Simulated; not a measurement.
# Calculated records

## Simulated STM of honeycomb InAs on Ni(111)

The cell holds 14 atoms: 12 Ni, 1 As and 1 In. Its edges and angles: a = 4.360 Å, b = 4.360 Å, c = 26.057 Å, α = 90.0°, β = 90.0°, γ = 120.0°. Vacuum lies along c.

```
method                                                                : plane-wave DFT, PBE-D3(BJ), built-in PAW; Tersoff-Hamann images (and 4 further levels or steps)
program                                                               : unnamed code
settings of one run                                                   : cutoff 420 eV, 18×18×1 k-mesh, Fermi-Dirac occupations, smearing width 0.05 eV, collinear spin, surface honeycomb InAs on Ni(111), biases (-0.3, -1, -2, 0.3, 1, 2) V, heights (3, 4.5) Å, PAW set soft 2, starting moments on Ni, summing to 8.4 μB
cost                                                                  : 6 runs, 43 min in all on 4 threads of Intel Xeon Platinum 8488C (Sapphire Rapids), shared host (the runs of this entry)
notes                                                                 : The run is spin-polarised, with a total moment of 7.30 μB a cell (absolute 8.57). The program’s warnings: moment headroom below auto and xc potential rough in thin density. The metal is strained in the plane to fit the layer, and one registry was run. Spin-orbit coupling is left out, which matters for the bands of elements this heavy.
work function                                                         : 3.69 eV
filled states, sample bias -0.3 V, setpoint the mean density at 3 Å   : corrugation 0.61 Å, highest over In
filled states, sample bias -0.3 V, setpoint the mean density at 4.5 Å : corrugation 0.23 Å, highest over In
filled states, sample bias -1 V, setpoint the mean density at 3 Å     : corrugation 0.62 Å, highest over In
filled states, sample bias -1 V, setpoint the mean density at 4.5 Å   : corrugation 0.24 Å, highest over In
filled states, sample bias -2 V, setpoint the mean density at 3 Å     : corrugation 0.64 Å, highest over In
filled states, sample bias -2 V, setpoint the mean density at 4.5 Å   : corrugation 0.26 Å, highest over In
empty states, sample bias +0.3 V, setpoint the mean density at 3 Å    : corrugation 0.80 Å, highest over In
empty states, sample bias +0.3 V, setpoint the mean density at 4.5 Å  : corrugation 0.33 Å, highest over In
empty states, sample bias +1 V, setpoint the mean density at 3 Å      : corrugation 0.80 Å, highest over In
empty states, sample bias +1 V, setpoint the mean density at 4.5 Å    : corrugation 0.31 Å, highest over In
empty states, sample bias +2 V, setpoint the mean density at 3 Å      : corrugation 0.94 Å, highest over In
empty states, sample bias +2 V, setpoint the mean density at 4.5 Å    : corrugation 0.33 Å, highest over In
```

The bright spots lie over In in the filled states and over In in the empty states, with corrugations from 0.23 to 0.94 Å. Between 3 and 5 Å the density falls as exp(−2κz) with κ from 0.85 to 1.09 Å⁻¹, so the current drops by a factor of 5.4 to 8.9 per ångström.

[Logs are printed without paths, hosts, clocks, repeated set-up lines and the standing remarks that a program may print on its own settings, such as how far it seeks lower states.]

[Hosts, paths, dates, database ids (printed as entryN), source tags and the programs' standing remarks are cut or masked in the printed files.]
